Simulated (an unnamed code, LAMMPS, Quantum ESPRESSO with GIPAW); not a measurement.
# Melt-quench, DFT and GIPAW on a model lanthanum aluminosilicate glass, part 3 of 3

LAMMPS, the unnamed code and Quantum ESPRESSO with GIPAW; PBE.

So far. Step 1 (Melt and quench): After the quench: divalent ions replaced, three for two, by La3. Step 3 (Field gradients): The largest coupling is 111.0 MHz, on La4 (La[7]).

### Step 6. NMR parameters atom by atom

To read the numbers as a spectroscopist would, each atom is sorted by its first and second neighbours.

Shifts follow from reference lines fitted to measured solids with this functional and these files. 29Si: δ = (307.6 − σ) / 1.246, zero at TMS, fitted to 11 measured sites in Al2Si2O5(OH)4, Al2SiO5, BaSiO3, Li2Si2O5, LiAlSi2O6, Mg3Si4O10(OH)2, Na2Si2O5, SiO2 and SrLi2SiO4 and others, with a scatter of 1.4 ppm (standard error over the points kept); 27Al: δ = (560.1 − σ) / 0.902, zero at aqueous Al3+, fitted to 7 measured sites in Al2O3, Al2PO4(OH)3, Al2SiO5, AlOOH, AlPO4 and Na2Al2B2O7, with a scatter of 4.0 ppm (standard error over the points kept). Those crystals were relaxed in atoms and cell by the unnamed code on the PAW set used for this model (soft_1). The σ that goes into the lines is σ_iso plus the shape term of a spherical sample, 7.1 ppm here. No line is used for 43Ca: fewer than four measured compounds were at hand. The silicon line rests on four-coordinate oxides alone. Of the shifts, some of 27Al (fitted from 12.6 to 70.3 ppm) lie beyond the fitted range, where the error can exceed the scatter.

The shieldings hold no macroscopic shape term. Neighbours count within bond cut-offs, each next neighbour once, also across a shared edge; Qn counts bridges to any network cation, and angles are those at anions between two network cations; modifiers count anions within a fixed reach (Li 2.6, Na and Ca 3.0, Sr 3.2, Ba 3.4, K 3.45 Å to O), and bonds to H stay out of an anion's mean; (×n) marks like atoms. Qn is a tetrahedron with n bridging anions; a number in brackets is a coordination number. C_Q is for 27Al, 17O, 43Ca and 139La.

| atom | surroundings | further | mean bond (Å) | bridge angle (°) | σ_iso (ppm) | span (ppm) | δ_iso (ppm) | C_Q (MHz) | η_Q |
| --- | --- | --- | --- | --- | --- | --- | --- | --- | --- |
| Si1 | Q4 | next 3 Al, 1 Si | 1.646 | 123 | 400.2 | 42.0 | -80.0 | - | - |
| Si2 | Q3 | next 2 Al, 1 Si | 1.642 | 124 | 400.7 | 71.7 | -80.4 | - | - |
| Si3 | Q2 | next 2 Al | 1.641 | 144 | 416.0 | 40.6 | -92.7 | - | - |
| La4 | La[7] | - | 2.553 | - | 4151 | 687 | - | 111.0 | 0.21 |
| La5 | La[6] | - | 2.592 | - | 4075 | 651 | - | -66.7 | 0.98 |
| Al6 | Al[4] | next 1 Al, 2 Si | 1.795 | 124 | 491.2 | 110.4 | 68.5 | -14.32 | 0.31 |
| Al7 | Al[4] | next 3 Al, 1 Si | 1.774 | 131 | 485.5 | 94.9 | 74.8 | -11.63 | 0.45 |
| Al8 | Al[4] | next 2 Al, 2 Si | 1.766 | 127 | 484.3 | 57.2 | 76.1 | 8.07 | 0.86 |
| Al9 | Al[4] | next 2 Al, 2 Si | 1.776 | 126 | 486.1 | 43.3 | 74.1 | -7.84 | 0.47 |
| Ca10 | Ca[6] | - | 2.436 | - | 1079 | 148 | - | 5.09 | 0.72 |
| O11 | non-bridging Si-O | near 1 Ca, 1 La | 1.616 | - | -7.1 | 355.2 | - | -3.06 | 0.53 |
| O12 | bridging Al-O-Si | near 1 La | 1.733 | 116 | 136.6 | 99.7 | - | 3.43 | 0.99 |
| O13 | bridging Al-O-Si | near 1 La | 1.709 | 120 | 102.2 | 130.4 | - | 3.58 | 0.99 |
| O14 | non-bridging Al-O | near 1 Ca, 1 La | 1.781 | - | -71.5 | 355.5 | - | -2.47 | 0.58 |
| O15 | bridging Al-O-Al | near 1 La | 1.765 | 113 | 129.9 | 158.4 | - | 2.61 | 0.40 |
| O16 | bridging Al-O-Si | near 1 Ca | 1.730 | 125 | 183.0 | 84.1 | - | -3.86 | 0.65 |
| O17 | bridging Al-O-Si | near 1 La | 1.715 | 131 | 146.1 | 94.1 | - | -3.33 | 0.78 |
| O18 | bridging Al-O-Al | near 1 La | 1.765 | 127 | 99.6 | 195.3 | - | -1.89 | 0.72 |
| O19 | bridging Al-O-Al | near 1 La | 1.767 | 125 | 178.6 | 43.2 | - | -2.39 | 0.86 |
| O20 | non-bridging Si-O | near 1 Ca, 1 La | 1.619 | - | 54.7 | 170.7 | - | -2.93 | 0.97 |
| O21 | bridging Al-O-Si | near 1 Ca, 1 La | 1.755 | 126 | 145.9 | 82.7 | - | -3.66 | 0.19 |
| O22 | bridging Al-O-Si | near 1 La | 1.725 | 158 | 105.2 | 138.2 | - | -4.01 | 0.46 |
| O23 | bridging Si-O-Si | - | 1.667 | 124 | 170.5 | 42.3 | - | -4.90 | 0.66 |
| O24 | bridging Al-O-Al | near 1 Ca | 1.721 | 136 | 173.8 | 72.3 | - | -2.26 | 0.86 |
| O25 | non-bridging Si-O | near 2 La | 1.640 | - | -23.3 | 349.2 | - | -2.49 | 0.15 |
| O26 | bridging Al-O-Si | - | 1.702 | 127 | 193.2 | 57.5 | - | -3.55 | 0.73 |

Gathered by surroundings (P_Q = |C_Q| (1 + η²/3)^½):

| nucleus | surroundings | atoms | scale | mean (ppm) | range (ppm) | mean P_Q (MHz) |
| --- | --- | --- | --- | --- | --- | --- |
| 29Si | Q4 | 1 | δ_iso | -80.0 | - | - |
| 29Si | Q3 | 1 | δ_iso | -80.4 | - | - |
| 29Si | Q2 | 1 | δ_iso | -92.7 | - | - |
| 27Al | Al[4] | 4 | δ_iso | 73.3 | 68.5 to 76.1 | 10.93 |
| 17O | non-bridging Al-O | 1 | σ_iso | -71.5 | - | 2.60 |
| 17O | non-bridging Si-O | 3 | σ_iso | 8.1 | -23.3 to 54.7 | 3.02 |
| 17O | bridging Al-O-Si | 7 | σ_iso | 144.6 | 102.2 to 193.2 | 3.93 |
| 17O | bridging Al-O-Al | 4 | σ_iso | 145.5 | 99.6 to 178.6 | 2.48 |
| 17O | bridging Si-O-Si | 1 | σ_iso | 170.5 | - | 5.24 |
| 43Ca | Ca[6] | 1 | σ_iso | 1079 | - | 5.52 |
| 139La | La[6] | 1 | σ_iso | 4075 | - | 76.66 |
| 139La | La[7] | 1 | σ_iso | 4151 | - | 111.77 |

Simulated spectrum: 29Si MAS at 12.5 kHz, 9.4 T (79.6 MHz), lines broadened by 6 ppm; rigid lattice, with dipolar and J couplings left out.

δ (ppm), intensity and a bar:
```
    -55.5       0.00 
    -57.3       0.00 
    -59.0       0.00 
    -60.8       0.01 
    -62.6       0.01 
    -64.3       0.01 
    -66.1       0.01 
    -67.9       0.01 
    -69.6       0.02 #
    -71.4       0.03 #
    -73.2       0.05 ##
    -74.9       0.15 ####
    -76.7       0.40 ############
    -78.5       0.79 ########################
    -80.2       1.00 ##############################
    -82.0       0.77 #######################
    -83.8       0.40 ############
    -85.5       0.17 #####
    -87.3       0.12 ####
    -89.1       0.21 ######
    -90.8       0.40 ############
    -92.6       0.51 ###############
    -94.4       0.41 ############
    -96.1       0.21 ######
    -97.9       0.08 ##
    -99.7       0.03 #
   -101.4       0.02 
   -103.2       0.01 
   -105.0       0.01 
   -106.7       0.01 
   -108.5       0.01 
   -110.3       0.00 
   -112.0       0.00 
   -113.8       0.00 
   -115.6       0.00 
   -117.2       0.00
```

Well-separated maxima, weaker and overlapping ones left out (ppm: height): -80.2: 1.00, -92.6: 0.51.

### Step 7. Outcome

```yaml
non_bridging_anions_per_network_cation: 0.57
29si_in_q4: 1 atom, mean δ_iso -80.0 ppm
29si_in_q3: 1 atom, mean δ_iso -80.4 ppm
29si_in_q2: 1 atom, mean δ_iso -92.7 ppm
27al_al_with_4_neighbours: 4 atoms, mean δ_iso 73.3 ppm, mean P_Q 10.93 MHz
17o_non_bridging_al_o: 1 atom, mean σ_iso -71.5 ppm, mean P_Q 2.60 MHz
17o_non_bridging_si_o: 3 atoms, mean σ_iso 8.1 ppm, mean P_Q 3.02 MHz
17o_bridging_al_o_si: 7 atoms, mean σ_iso 144.6 ppm, mean P_Q 3.93 MHz
17o_bridging_al_o_al: 4 atoms, mean σ_iso 145.5 ppm, mean P_Q 2.48 MHz
17o_bridging_si_o_si: 1 atom, mean σ_iso 170.5 ppm, mean P_Q 5.24 MHz
43ca_ca_with_6_neighbours: 1 atom, mean σ_iso 1079 ppm, mean P_Q 5.52 MHz
139la_la_with_6_neighbours: 1 atom, mean σ_iso 4075 ppm, mean P_Q 76.66 MHz
139la_la_with_7_neighbours: 1 atom, mean σ_iso 4151 ppm, mean P_Q 111.77 MHz
```

In words: The 26 atoms fall into 12 classes of surroundings; 29Si covers δ_iso -92.7 to -80.0 ppm over Q4, Q3 and Q2. The mean 29Si shift doesn't fall clearly at every step from Q2 to Q4 here (+12.3 and +0.4 ppm per bridge), as the usual order would have it; the classes hold few atoms. Non-bridging oxygens have smaller couplings than bridging ones (mean P_Q 2.9 against 3.6 MHz), as their bonds to the modifiers are more ionic. Al-O-Si bridges have a mean P_Q of 3.9 MHz and Si-O-Si bridges 5.2 MHz, the drop that parts them in ¹⁷O MQMAS. The cell shrank by 0.3 % in volume. The shares of structural units belong to this one small cell, cooled at 100 K/ps, and are not those of a real glass; strain and the lack of motion tend to raise C_Q of tetrahedral and modifier sites. The swapped cations sit on sites inherited from the quenched model, so the network has not adjusted to them beyond a local relaxation. Non-bridging oxygen on aluminium is rare in real glasses unless modifiers are in large excess, and a fast quench makes more of it. In tests on four oxide crystals this set-up gave field gradients 4 to 9 % above those of a second PAW code at oxygen, and 6 % below at Al in corundum. Spin-orbit coupling is missing, which matters for the heavy atoms and their light neighbours. Semilocal functionals place the empty d states (for La the 4f) of Ca and La too low, which deshields neighbouring O and F too much. The k mesh (2×2×2, shifted) is coarse and was not converged for this cell.

Measured cost of this study's runs, whether or not they are used above, on shared hosts:

| program | run | level | formula | atoms | k-mesh | cutoff | hardware | wall time |
| --- | --- | --- | --- | --- | --- | --- | --- | --- |
| LAMMPS | dynamics of 48695 steps in all | – | Ca4Al4Si3O16 | 27 | – | – | 1 thread of Intel Xeon at 2.30GHz | – |
| unnamed code | cell relaxation | PBE | CaLa2Al4Si3O16 | 26 | 2×2×2 | 420 eV | 4 threads of Arm Neoverse V2 | 2 min |
| unnamed code | SCF and fields at the nuclei | PBE | CaLa2Al4Si3O16 | 26 | 2×2×2 | 420 eV | 4 threads of Arm Neoverse V2 | 9.4 s |
| Quantum ESPRESSO's pw.x | SCF | PBE | CaLa2Al4Si3O16 | 26 | 2×2×2 | 75 Ry | 4 MPI ranks of Arm Neoverse V2 | – |
| Quantum ESPRESSO's gipaw.x | NMR shieldings | PBE | CaLa2Al4Si3O16 | 26 | 2×2×2 | 75 Ry | 4 MPI ranks of Arm Neoverse V2 | – |

Each time is that of one step. Some steps read the files of earlier runs, which need not all be listed here.

[Banner, clock, file and message-heading lines were taken out of the pw.x and gipaw.x logs.]

[Logs are printed without paths, hosts, clocks, repeated set-up lines and the standing remarks that a program may print on its own settings, such as how far it seeks lower states.]

[Hosts, paths, dates, database ids (printed as entryN), source tags and the programs' standing remarks are cut or masked in the printed files.]

[Where a shifted k mesh is named, it is that of the shielding runs; field gradients and relaxations by the unnamed code can have run on the unshifted mesh.]

[This study's Quantum ESPRESSO runs used a patched development version (8.0dev).]
